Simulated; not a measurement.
**Relaxing antifluorite-type Li2O, size series (96 atoms)**

How does antifluorite-type Li2O, size series (96 atoms) relax, and what do bonds, charges and levels look like afterwards?

Program: an electronic-structure code. Level of theory: Kohn-Sham DFT, RPBE, PAW (set soft_2), plane waves. Results are calculated unless marked as measured.

## 1. The structure

The cell holds 96 atoms: 32 O and 64 Li. Its edges and angles: a = 9.220 Å, b = 9.220 Å, c = 9.220 Å, α = 90.0°, β = 90.0°, γ = 90.0°. It derives from Li2O (fluorite-type), repeated 2×2×2. Antifluorite-type Li2O (a = 4.61 Å), 2 x 2 x 2 conventional cells; every coordinate displaced by a Gaussian of 0.03 Å.

Limits known from the start: The Brillouin zone is sampled at Γ only, in a cell whose shortest periodic width is 9 Å.

## 2. Single point at the start

A single point comes first, to see the forces before anything moves.

Input file input.yaml:

```yaml
crystal:
  lattice:
    - [9.22, 0.0, 0.0]
    - [0.0, 9.22, 0.0]
    - [0.0, 0.0, 9.22]
  atoms:
    - { symbol: O, position: [0.99673, 0.00358, 0.00283] }
    - { symbol: Li, position: [0.12332, 0.12752, 0.13041] }
    - { symbol: Li, position: [0.37912, 0.37608, 0.37422] }
    - { symbol: O, position: [0.00208, 0.24535, 0.24943] }
    [... 86 atom lines left out ...]
    - { symbol: O, position: [0.74778, 0.49458, 0.75106] }
    - { symbol: Li, position: [0.87251, 0.629, 0.87] }
    - { symbol: Li, position: [0.62723, 0.87151, 0.62429] }
    - { symbol: O, position: [0.74986, 0.74928, 0.49522] }
    - { symbol: Li, position: [0.87587, 0.8762, 0.62252] }
    - { symbol: Li, position: [0.6256, 0.62661, 0.87265] }
kpoints:
  mp_grid: { grid: [1, 1, 1] }
hamiltonian:
  xc: rpbe
scf:
  occupations: { method: fixed }
output:
  forces: true
  stress: true
  populations: true
  dos:
    method: { smearing: { sigma: 0.1 } }
    de: 0.1
    projected: { site_lists: { Li: [Li], O: [O] } }
  eigenvalues: true
```

On the command line:

```sh
> dft run input.yaml --threads 4 --pin off --max-ram 8192MiB --backend cpu --events-out ev --progress --plain --runs-dir out
```

The job ended after 3.6 s (4 threads of AMD EPYC 9R45, shared host; peak memory 1 GiB).

The run gave:

```yaml
free_energy: -31453.0902 eV
free_energy_per_atom: -327.6364 eV/atom
scf_cycles: 9
pressure: 4.914 GPa
r_m_s_force_component: 0.253 eV/Å
longest_force: 0.8347 eV/Å
fermi_energy: 3.212 eV
spacing_of_highest_filled_and_lowest_empty_level: 5.022 eV
spilling_of_the_projection: 0.01364
```

The r.m.s. force component of 0.25 eV/Å and the pressure of 4.9 GPa set the starting point.

Length of the force by element:

```csv
element,coordination,atoms,mean length of the force (eV/Å),spread,least,most
Li,all,64,0.340,0.134,0.121,0.637
O,all,32,0.521,0.194,0.135,0.835
```

## 3. Relaxation

The atoms are relaxed in the fixed cell, aiming at the force tolerance of the input.

input.yaml, the sections that differ from step 2:

```yaml
output:
  forces: true
relax:
  f_tol: 0.03
  max_steps: 200
# crystal, kpoints, hamiltonian, scf: as in step 2
```

The job ended after 5.4 s (4 threads; peak memory 0.94 GiB; 17 s of CPU time).

The steps of the relaxation:

```csv
step,energy less that of the first step (eV),largest force component (eV/Å)
1,0.0000,0.7663
2,-0.6245,0.4459
3,-0.9541,0.0076
4,-0.9541,0.0073
```

The atoms that moved most (Å):

```
atom      dx      dy      dz  length
 Li8   0.080   0.089  -0.020   0.121
 O55  -0.078  -0.020  -0.012   0.082
 Li9   0.042   0.022   0.065   0.081
 O13  -0.067  -0.017  -0.034   0.077
Li50   0.026  -0.028  -0.066   0.076
Li53   0.064   0.016  -0.034   0.074
 O16   0.068   0.020   0.018   0.073
 O64   0.063  -0.029  -0.024   0.073
```

The relaxation changed the energy by -9.94 meV/atom, and atoms moved by 0.05 Å r.m.s., 0.12 Å at most.

## 4. Local order after relaxation

Bonds before and after, by the cutoffs listed below:

```
pair  bonds before  bonds after  mean before (Å)  mean after (Å)  spread before (Å)  spread after (Å)
Li-O           256          256            1.997           1.996              0.042             0.001
```

Density 2.03 g/cm³, 8.164 Å³ an atom.

g(r), total and by pair (bins of 0.2 Å):

```
r (Å)  total  Li-Li   Li-O    O-O
 1.90   4.44   0.00  10.00   0.00
 2.10   0.00   0.00   0.00   0.00
 2.30   2.40   5.40   0.00   0.00
 2.50   0.00   0.00   0.00   0.00
 2.70   0.00   0.00   0.00   0.00
 2.90   0.00   0.00   0.00   0.00
 3.10   0.00   0.00   0.00   0.00
 3.30   3.63   5.45   0.00  10.90
 3.50   0.00   0.00   0.00   0.00
 3.70   0.00   0.00   0.00   0.00
 3.90   4.64   2.46   8.00   0.00
 4.10   0.00   0.00   0.00   0.00
 4.30   0.00   0.00   0.00   0.00
 4.50   0.00   0.00   0.00   0.00
 4.70   0.91   1.36   0.00   2.73
 4.90   0.00   0.00   0.00   0.00
 5.10   4.00   4.37   4.63   0.00
 5.30   0.00   0.00   0.00   0.00
 5.50   0.00   0.00   0.00   0.00
 5.70   2.46   3.69   0.00   7.40
 5.90   1.94   0.00   4.37   0.00
 6.10   0.00   0.00   0.00   0.00
 6.30   0.00   0.00   0.00   0.00
 6.50   0.92   1.38   0.00   2.75
 6.70   0.00   0.00   0.00   0.00
 6.90   3.58   3.05   5.00   0.00
 7.10   0.00   0.00   0.00   0.00
 7.30   1.48   2.21   0.00   4.42
```

Bonds by pair of elements; cutoffs follow the first minimum of g(r), held within bounds set by covalent radii, and pairs that aren't listed don't count as bonded:

```csv
pair A-B,cutoff (Å),bonds,mean length (Å),spread (Å),shortest (Å),B about A,A about B
Li-O,2.38,256,2.00,0.001,1.99,4,8
```

How many atoms have how many bonded neighbours:

```csv
element,mean,4,8
Li,4,64,0
O,8,0,32
```

Bond angles (no mean is given where the spread exceeds 20°):

```csv
angle,count,mean (°),spread (°)
Li-O-Li,896,-,-
O-Li-O,384,110,0
```

Counting bonds as in the table, all Li atoms have 4 and all O atoms have 8 bonded neighbours.

## 5. Single point at the relaxed geometry

One more single point at the end of the walk gives the fuller output and checks the residual forces.

Input file input.yaml:

```yaml
crystal:
  lattice:
    - [9.22, 0.0, 0.0]
    - [0.0, 9.22, 0.0]
    - [0.0, 0.0, 9.22]
  atoms:
    - { symbol: O, position: [0.99995, 0.99973, 4.0e-05] }
    - { symbol: Li, position: [0.12488, 0.12472, 0.12497] }
    - { symbol: Li, position: [0.37503, 0.37445, 0.37485] }
    - { symbol: O, position: [0.99991, 0.24963, 0.24997] }
    [... 86 atom lines left out ...]
    - { symbol: O, position: [0.74998, 0.4997, 0.74993] }
    - { symbol: Li, position: [0.87495, 0.62471, 0.87488] }
    - { symbol: Li, position: [0.62492, 0.87449, 0.625] }
    - { symbol: O, position: [0.75, 0.74966, 0.49994] }
    - { symbol: Li, position: [0.8749, 0.8748, 0.62484] }
    - { symbol: Li, position: [0.62496, 0.62496, 0.87498] }
kpoints:
  mp_grid: { grid: [1, 1, 1] }
hamiltonian:
  xc: rpbe
scf:
  occupations: { method: fixed }
output:
  forces: true
  stress: true
  populations: true
  dos:
    method: { smearing: { sigma: 0.15 } }
    de: 0.1
    projected: { site_lists: { Li: [Li], O: [O] } }
  eigenvalues: true
  write_density: true
  write_potential: true
  volumetric_format: npy
  elf: true
```

The job ended after 3.7 s (4 threads; peak memory 1 GiB; 11 s of CPU time).

Read from the output:

```
free energy                                      : -31454.0443 eV
free energy per atom                             : -327.6463 eV/atom
SCF cycles                                       : 8
pressure                                         : 4.6 GPa
r.m.s. force component                           : 0.00224 eV/Å
longest force                                    : 0.01112 eV/Å
Fermi energy                                     : 3.159 eV
gap (highest filled to lowest empty level) : 5.142 eV
spilling of the projection                       : 0.01362
```

Löwdin charges by element (they lack the spilled electrons, 0.054 e an atom on average):

```
element  coordination  atoms  mean charge (e)  spread  least   most
     Li           all     64            0.731       0  0.731  0.731
      O           all     32            -1.30       0  -1.30  -1.30
```

Density of states as counts of states in windows of 1 eV (from the Fermi level), total and the larger projections:

| from (eV) | to (eV) | total | O p | Li s |
| --- | --- | --- | --- | --- |
| -14 | -4 | 0.0 | 0.0 | 0.0 |
| -4 | -3 | 0.1 | 0.1 | 0.0 |
| -3 | -2 | 30.1 | 24.0 | 4.9 |
| -2 | -1 | 84.8 | 76.5 | 5.9 |
| -1 | 0 | 73.9 | 71.2 | 0.7 |
| 0 | 1 | 3.1 | 3.1 | 0.0 |
| 1 | 4 | 0.0 | 0.0 | 0.0 |
| 4 | 5 | 0.5 | 0.0 | 0.0 |

With fixed occupations the program's Fermi level is the highest filled level; weight inside the gap is the broadening of levels at its edges.

Between -26 and -14 eV lie 64 more states.

The stored curve holds about 256 of the 384 electrons; the rest, give or take the few that broadening carries across the Fermi level, lie in deeper levels below its range.

The levels nearest the highest filled one (over half full), pooled over k-points and spins:

```
level less the highest filled one (eV)  occupation
                                -0.441           2
                                -0.440           2
                                 -0.44           2
                               -3.0e-4           2
                               -1.0e-4           2
                                     0           2
                                  5.14           0
                                  5.14           0
                                  5.14           0
                                  5.41           0
                                  6.25           0
                                  6.25           0
```

Mean Löwdin charges: Li +0.73, O -1.30 e (they miss 1.4 % of the electrons, so they add up to more than the cell's charge).

1 further run on a deliberately doubtful input is not shown.

## 6. Outcome

```
energy change in the relaxation                      : -9.939 meV/atom
r.m.s. displacement                                  : 0.05 Å
largest displacement                                 : 0.121 Å
free energy per atom                                 : -327.6463 eV/atom
density                                              : 2.026 g/cm³
pressure                                             : 4.6 GPa
r.m.s. force component                               : 0.00224 eV/Å
gap (highest filled to lowest empty level)     : 5.142 eV
wall time of the 4 DFT runs, those left out included : 37 s
```

Relaxation lowers the energy by 9.94 meV/atom and moves atoms by 0.05 Å r.m.s.; the r.m.s. force component goes from 0.25 to 0.0022 eV/Å, the pressure goes from 4.9 to 4.6 GPa, and the gap from 5.02 to 5.14 eV. By the final cutoffs no bond was broken or made. The r.m.s. move is of the size of the random displacements put into the start (0.052 Å r.m.s. in three dimensions). From the first step to the last the energy fell by 0.954 eV, and the largest move was 0.12 Å (Li8). The Li-O bonds go from 1.997 Å (spread 0.042) to 1.996 Å (spread 0.001). Counting bonds as in the table, all Li atoms have 4 and all O atoms have 8 bonded neighbours. Between filled and empty levels lie 5.14 eV at Γ alone; the mesh holds the band edges only if they fold onto it, so the gap at this level can be narrower or closed, while semilocal functionals tend to narrow gaps against experiment.

Caveats: The pressure of 4.6 GPa says that the cell would expand at this level of theory.

[Logs are printed without paths, hosts, clocks, repeated set-up lines and the standing remarks that a program may print on its own settings, such as how far it seeks lower states.]

[Hosts, paths, dates, database ids (printed as entryN), source tags and the programs' standing remarks are cut or masked in the printed files.]
